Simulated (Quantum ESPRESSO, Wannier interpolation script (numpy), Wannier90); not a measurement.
# 1T MoI2 monolayer: intrinsic Hall effects, part 2 of 3

Wanted: a Wannier model of 1T MoI2 monolayer with spin–orbit coupling, checked against the run, and its Hall response.

Quantum ESPRESSO and Wannier90; PBE, plane waves, spinors with spin–orbit coupling; Wannier interpolation.

So far. Step 3 (Relaxation): Over 5 geometries the lattice constant goes from 4.017 to 4.016 Å and the thickness between the outer atoms from 3.21 to 3.22 Å; the total force ends at 0.0094 eV/Å. Step 4 (Self-consistent run): The run ends ferromagnetic, in the typed pattern.

## (8) Wannier90

Level of this step: PBE plane-wave DFT on spinors with spin-orbit coupling, PseudoDojo norm-conserving fully relativistic potentials; Wannier functions (Wannier90).

The subspace is chosen for smoothness across the zone with the frozen states kept; with no localisation steps the functions are the projections of the trial orbitals on that subspace.

Contents of w.win:

```
num_wann = 28
num_bands = 94
exclude_bands = 1-8
dis_win_max = 17.11
dis_froz_max = 3.8
dis_num_iter = 100
dis_conv_tol = 1e-7
dis_mix_ratio = 0.8
num_iter = 0
conv_tol = 1e-6
conv_window = 4
num_print_cycles = 50
guiding_centres = true
spinors = true
spn_formatted = true
write_u_matrices = true
begin projections
f=0.000000,0.000000,0.500000:s;d
f=0.333333,0.666667,0.598156:s;p
f=0.666667,0.333333,0.401844:s;p
end projections
begin unit_cell_cart
ang
 4.01559242 0.00000000 0.00000000
 -2.00779621 3.47760505 0.00000000
 0.00000000 0.00000000 16.38000000
end unit_cell_cart
begin atoms_frac
Mo 0.00000000 0.00000000 0.50000000
I 0.33333333 0.66666667 0.59815551
I 0.66666667 0.33333333 0.40184449
end atoms_frac
mp_grid = 4 4 1
begin kpoints
 0.0000000000 0.0000000000 0.0000000000
 0.0000000000 0.2500000000 0.0000000000
 0.0000000000 0.5000000000 0.0000000000
 ... (the rest of the uniform mesh)
end kpoints
```

Command:

```bash
> OMP_NUM_THREADS=1 mpirun -n 4 wannier90.x w > wannier90.out
```

The log of the run:

```text
[excerpt: banners, tables of k-points and intermediate centres left out]
                                    SYSTEM
                                    ------
                              Lattice Vectors (Ang)
                    a_1     4.015592   0.000000   0.000000
                    a_2    -2.007796   3.477605   0.000000
                    a_3     0.000000   0.000000  16.380000
                   Unit Cell Volume:     228.74088  (Ang^3)
                        Reciprocal-Space Vectors (Ang^-1)
                    b_1     1.564697   0.903378  -0.000000
                    b_2     0.000000   1.806756   0.000000
                    b_3     0.000000  -0.000000   0.383589
 *----------------------------------------------------------------------------*
 |   Site       Fractional Coordinate          Cartesian Coordinate (Ang)     |
 +----------------------------------------------------------------------------+
 | mo   1   0.00000   0.00000   0.50000   |    0.00000   0.00000   8.19000    |
 | i    1   0.33333   0.66667   0.59816   |   -0.00000   2.31840   9.79779    |
 | i    2   0.66667   0.33333   0.40184   |    2.00780   1.15920   6.58221    |
 *----------------------------------------------------------------------------*
                                ------------
                                K-POINT GRID
                                ------------
             Grid size =  4 x  4 x  1      Total points =   16
 *---------------------------------- MAIN ------------------------------------*
 |  Number of Wannier Functions               :                28             |
 |  Number of Objective Wannier Functions     :                28             |
[... cut ...]
 | Iter  Delta Spread     RMS Gradient      Spread (Ang^2)  |<-- CONV
 +--------------------------------------------------------------------+<-- CONV
 Initial State
      0     0.535E+02     0.0000000000       53.5214743226  <-- CONV
 Final State
  WF centre and spread    1  (  0.000000,  0.000000,  8.190000 )     3.45418401
  WF centre and spread    2  (  0.000000,  0.000000,  8.190000 )     2.80291392
  WF centre and spread    3  ( -0.000000, -0.000000,  8.190000 )     1.46441740
  WF centre and spread    4  ( -0.000000, -0.000000,  8.190000 )     1.73739035
  WF centre and spread    5  ( -0.000000,  0.000000,  8.190000 )     1.55549964
  WF centre and spread    6  (  0.000000,  0.000000,  8.190000 )     1.73926294
  WF centre and spread    7  (  0.000000,  0.000000,  8.190000 )     1.55549413
  WF centre and spread    8  (  0.000000,  0.000000,  8.190000 )     1.73925640
  WF centre and spread    9  (  0.000000,  0.000000,  8.190000 )     1.51732197
  WF centre and spread   10  ( -0.000000, -0.000000,  8.190000 )     1.83014989
  WF centre and spread   11  (  0.000000, -0.000000,  8.190000 )     1.51732159
  WF centre and spread   12  ( -0.000000, -0.000000,  8.190000 )     1.83014906
  WF centre and spread   13  ( -0.000018,  2.318414,  9.786616 )     1.32453430
  WF centre and spread   14  ( -0.000018,  2.318414,  9.785343 )     1.29261291
  WF centre and spread   15  ( -0.000001,  2.318404,  9.833698 )     2.24977110
  WF centre and spread   16  ( -0.000001,  2.318404,  9.842897 )     2.13618857
  WF centre and spread   17  (  0.000019,  2.302486,  9.798539 )     2.10160777
  WF centre and spread   18  (  0.000018,  2.296760,  9.810151 )     2.09134548
  WF centre and spread   19  ( -0.000000,  2.335015,  9.798538 )     2.10162580
  WF centre and spread   20  ( -0.000001,  2.341000,  9.810150 )     2.09137090
  WF centre and spread   21  (  2.007815,  1.159191,  6.593384 )     1.32453429
  WF centre and spread   22  (  2.007815,  1.159191,  6.594657 )     1.29261284
  WF centre and spread   23  (  2.007797,  1.159201,  6.546302 )     2.24977109
  WF centre and spread   24  (  2.007797,  1.159201,  6.537103 )     2.13618850
  WF centre and spread   25  (  2.007778,  1.175119,  6.581461 )     2.10160773
  WF centre and spread   26  (  2.007778,  1.180845,  6.569849 )     2.09134518
  WF centre and spread   27  (  2.007797,  1.142590,  6.581462 )     2.10162581
  WF centre and spread   28  (  2.007797,  1.136606,  6.569850 )     2.09137079
  Sum of centres and spreads ( 16.062370, 27.820841,229.319999 )    53.52147434
         Spreads (Ang^2)       Omega I      =    41.524930430
        ================       Omega D      =     0.031104294
                               Omega OD     =    11.965439599
    Final Spread (Ang^2)       Omega Total  =    53.521474323
 Writing checkpoint file w.chk... done
 *---------------------------------------------------------------------------*
 |                               PLOTTING                                    |
 *---------------------------------------------------------------------------*
 All done: wannier90 exiting
```

This step gave:

```yaml
gauge_invariant_spread: 41.52 Å²
diagonal_spread: 0.03110 Å²
off_diagonal_spread: 11.97 Å²
total_spread: 53.52 Å²
```

## (9) Check of the interpolation

Before any sum the model is held against the path.

Contents of w.win:

```
(the same file with)
geninterp = true
```

Command:

```bash
> OMP_NUM_THREADS=1 postw90.x w > geninterp.out
```

The log of the run:

```text
[excerpt: banners, tables of k-points and intermediate centres left out]
                                    SYSTEM
                                    ------
                              Lattice Vectors (Ang)
                    a_1     4.015592   0.000000   0.000000
                    a_2    -2.007796   3.477605   0.000000
                    a_3     0.000000   0.000000  16.380000
                   Unit Cell Volume:     228.74088  (Ang^3)
                        Reciprocal-Space Vectors (Ang^-1)
                    b_1     1.564697   0.903378  -0.000000
                    b_2     0.000000   1.806756   0.000000
                    b_3     0.000000  -0.000000   0.383589
 *----------------------------------------------------------------------------*
 |   Site       Fractional Coordinate          Cartesian Coordinate (Ang)     |
 +----------------------------------------------------------------------------+
 | mo   1   0.00000   0.00000   0.50000   |    0.00000   0.00000   8.19000    |
 | i    1   0.33333   0.66667   0.59816   |   -0.00000   2.31840   9.79779    |
 | i    2   0.66667   0.33333   0.40184   |    2.00780   1.15920   6.58221    |
 *----------------------------------------------------------------------------*
 *-------------------------------- POSTW90 -----------------------------------*
 |  Number of Wannier Functions               :                28             |
 |  Number of electrons per state             :                 1             |
 |  Scissor shift applied to conduction bands :             0.000             |
 |  Number of valence bands                   :       not defined             |
 |  Fermi energy (eV)                         :             0.000             |
 |  Output verbosity (1=low, 5=high)          :                 1             |
[... cut ...]
 *----------------------------------------------------------------------------*
 *----------------------------------------------------------------------------*
 *------------------------Generic Band Interpolation--------------------------*
 |  Compute Properties at given k-points      :                 T             |
 |  Calculate band gradients                  :                 F             |
 |  Write data into a single file             :                 T             |
 *----------------------------------------------------------------------------*
 *---------------------------------- K-MESH ----------------------------------*
 +----------------------------------------------------------------------------+
 |                    Distance to Nearest-Neighbour Shells                    |
 |                    ------------------------------------                    |
 |          Shell             Distance (Ang^-1)          Multiplicity         |
 |          -----             -----------------          ------------         |
 +----------------------------------------------------------------------------+
 | The b-vectors are chosen automatically                                     |
 | The following shells are used:                       1,  2                 |
 +----------------------------------------------------------------------------+
 |                        Shell   # Nearest-Neighbours                        |
 |                        -----   --------------------                        |
 |                          1               2                                 |
 |                          2               6                                 |
 +----------------------------------------------------------------------------+
 | Completeness relation is fully satisfied [Eq. (B1), PRB 56, 12847 (1997)]  |
 +----------------------------------------------------------------------------+
 |                  b_k Vectors (Ang^-1) and Weights (Ang^2)                  |
 |                  ----------------------------------------                  |
 |            No.         b_k(x)      b_k(y)      b_k(z)        w_b           |
 |            ---        --------------------------------     --------        |
 +----------------------------------------------------------------------------+
 |                           b_k Directions (Ang^-1)                          |
 |                           -----------------------                          |
 |            No.           x           y           z                         |
 |            ---        --------------------------------                     |
 +----------------------------------------------------------------------------+
 Reading restart information from file w.chk :
 written on   at 00:02:12 ... done
 *---------------------------------------------------------------------------*
 |                      Generic Band Interpolation routines                  |
 *---------------------------------------------------------------------------*
 |                                All done.                                  |
 *---------------------------------------------------------------------------*
 *===========================================================================*
 *===========================================================================*
 All done: postw90 exiting
```

Wannier model against the run's bands. The electronic bands at the labelled points (eV, zero at the Fermi level; # counts the bands kept):

```tsv
point	#13	#14	#15	#16	#17	#18	#19	#20
Γ	-1.61	-1.61	-1.15	-0.39	-0.38	0.02	1.05	1.41
halfway	-1.71	-0.93	-0.68	-0.54	0.43	0.65	0.66	1.08
M	-1.91	-0.93	-0.89	-0.67	0.70	0.92	1.31	1.62
halfway	-1.44	-0.89	-0.75	-0.29	0.66	0.77	0.97	1.46
K	-1.26	-0.86	-0.73	0.23	0.53	0.66	1.03	1.08
halfway	-1.42	-1.02	-0.59	-0.12	0.11	0.72	0.84	1.00
Γ	-1.61	-1.61	-1.15	-0.39	-0.38	0.02	1.05	1.41
```

The same for DFT:

```tsv
point	#13	#14	#15	#16	#17	#18	#19	#20
Γ	-1.61	-1.61	-1.15	-0.39	-0.38	0.02	1.05	1.41
M	-1.91	-0.93	-0.89	-0.67	0.70	0.92	1.31	1.62
K	-1.24	-0.84	-0.70	0.22	0.55	0.69	0.97	1.01
Γ	-1.61	-1.61	-1.15	-0.39	-0.38	0.02	1.05	1.41
```

This step gave:

| Item | Value |
| --- | --- |
| miss along the path near the Fermi energy, r.m.s. | 0.0268 eV |
| miss along the path near the Fermi energy, largest | 0.1084 eV |

## (10) Hall conductivity by postw90

postw90 sums the same curvature point by point at zero temperature, here on a coarse mesh as a check of size and sign.

Contents of w.win:

```
(the same file with)
berry = true
berry_task = ahc
berry_kmesh = 44 44 1
fermi_energy_min = 0.4120
fermi_energy_max = 2.4120
fermi_energy_step = 0.1
```

Command:

```bash
> OMP_NUM_THREADS=1 mpirun -n 4 postw90.x w > ahc.out
```

The log of the run:

```text
[excerpt: banners, tables of k-points and intermediate centres left out]
                                    SYSTEM
                                    ------
                              Lattice Vectors (Ang)
                    a_1     4.015592   0.000000   0.000000
                    a_2    -2.007796   3.477605   0.000000
                    a_3     0.000000   0.000000  16.380000
                   Unit Cell Volume:     228.74088  (Ang^3)
                        Reciprocal-Space Vectors (Ang^-1)
                    b_1     1.564697   0.903378  -0.000000
                    b_2     0.000000   1.806756   0.000000
                    b_3     0.000000  -0.000000   0.383589
 *----------------------------------------------------------------------------*
 |   Site       Fractional Coordinate          Cartesian Coordinate (Ang)     |
 +----------------------------------------------------------------------------+
 | mo   1   0.00000   0.00000   0.50000   |    0.00000   0.00000   8.19000    |
 | i    1   0.33333   0.66667   0.59816   |   -0.00000   2.31840   9.79779    |
 | i    2   0.66667   0.33333   0.40184   |    2.00780   1.15920   6.58221    |
 *----------------------------------------------------------------------------*
 *-------------------------------- POSTW90 -----------------------------------*
 |  Number of Wannier Functions               :                28             |
 |  Number of electrons per state             :                 1             |
 |  Scissor shift applied to conduction bands :             0.000             |
 |  Number of valence bands                   :       not defined             |
 |  Fermi energy     :      21 steps from    0.412 to    2.412 eV             |
 |  Output verbosity (1=low, 5=high)          :                 1             |
[... cut ...]
 ==========     0.0006     0.0012    13.8096
 Fermi energy (ev):    1.4120
  Points triggering refinement:    0( 0.00%)
 AHC (S/cm)       x          y          z
 ==========     0.0033    -0.0018   -24.8048
 Fermi energy (ev):    1.5120
  Points triggering refinement:    0( 0.00%)
 AHC (S/cm)       x          y          z
 ==========    -0.0070    -0.0135   -25.9253
 Fermi energy (ev):    1.6120
  Points triggering refinement:    0( 0.00%)
 AHC (S/cm)       x          y          z
 ==========    -0.0119    -0.0187    -3.0542
 Fermi energy (ev):    1.7120
  Points triggering refinement:    0( 0.00%)
 AHC (S/cm)       x          y          z
 ==========    -0.0215    -0.0483     6.3290
 Fermi energy (ev):    1.8120
  Points triggering refinement:    0( 0.00%)
 AHC (S/cm)       x          y          z
 ==========    -0.0245    -0.0694   -15.6600
 Fermi energy (ev):    1.9120
  Points triggering refinement:    0( 0.00%)
 AHC (S/cm)       x          y          z
 ==========     0.0056    -0.0826   -56.8725
 Fermi energy (ev):    2.0120
  Points triggering refinement:    6( 0.31%)
 AHC (S/cm)       x          y          z
 ==========     0.0161    -0.0150   129.7968
 Fermi energy (ev):    2.1120
  Points triggering refinement:   12( 0.62%)
 AHC (S/cm)       x          y          z
 ==========     0.0525     0.0748  -305.4078
 Fermi energy (ev):    2.2120
  Points triggering refinement:   18( 0.93%)
 AHC (S/cm)       x          y          z
 ==========    -0.2529    -0.1090   219.0957
 Fermi energy (ev):    2.3120
  Points triggering refinement:    0( 0.00%)
 AHC (S/cm)       x          y          z
 ==========     0.0543     0.2396    11.6997
 Fermi energy (ev):    2.4120
  Points triggering refinement:    2( 0.10%)
 AHC (S/cm)       x          y          z
 ==========     0.1196     0.2171  -131.5275
 *===========================================================================*
 *===========================================================================*
 All done: postw90 exiting
```

T = 0 K, mesh [44, 44, 1]. Table of anomalous Hall conductivity, xy by shift of the Fermi energy, zero at the Fermi energy typed for the model:

```tsv
shift of the Fermi energy (eV)	anomalous Hall conductivity, xy (e²/h)
-1.000	-0.014
-0.900	0.657
-0.800	1.71
-0.700	0.052
-0.600	0.21
-0.500	0.093
-0.400	0.029
-0.300	0.291
-0.200	1.30
-0.100	0.058
0.000	-0.105
0.100	-0.11
0.200	-0.013
0.300	0.027
0.400	-0.066
0.500	-0.241
0.600	0.549
0.700	-1.29
0.800	0.926
0.900	0.049
1.000	-0.556
```

The scan is centred on the Fermi energy typed for the model. At zero temperature and on this coarse mesh it is a rough check: at zero shift it gives -0.105 against -0.107 from the script's dense sum.

[end of part 2 of 3]

[Logs and program files are shortened in this print: banners, set-up blocks, solver, clock and traceback lines can be left out without a mark of their own.]

[Logs are printed without paths, hosts, clocks, repeated set-up lines and the standing remarks that a program may print on its own settings, such as how far it seeks lower states.]

[Hosts, paths, dates, database ids (printed as entryN), source tags and the programs' standing remarks are cut or masked in the printed files.]

[Where a cell is said to come from a database of computed structures, the database is the Materials Project.]

[Lattice constants of own cells that a recipe calls measured were typed without a cited source.]

[This study's Quantum ESPRESSO runs used version 7.5.]
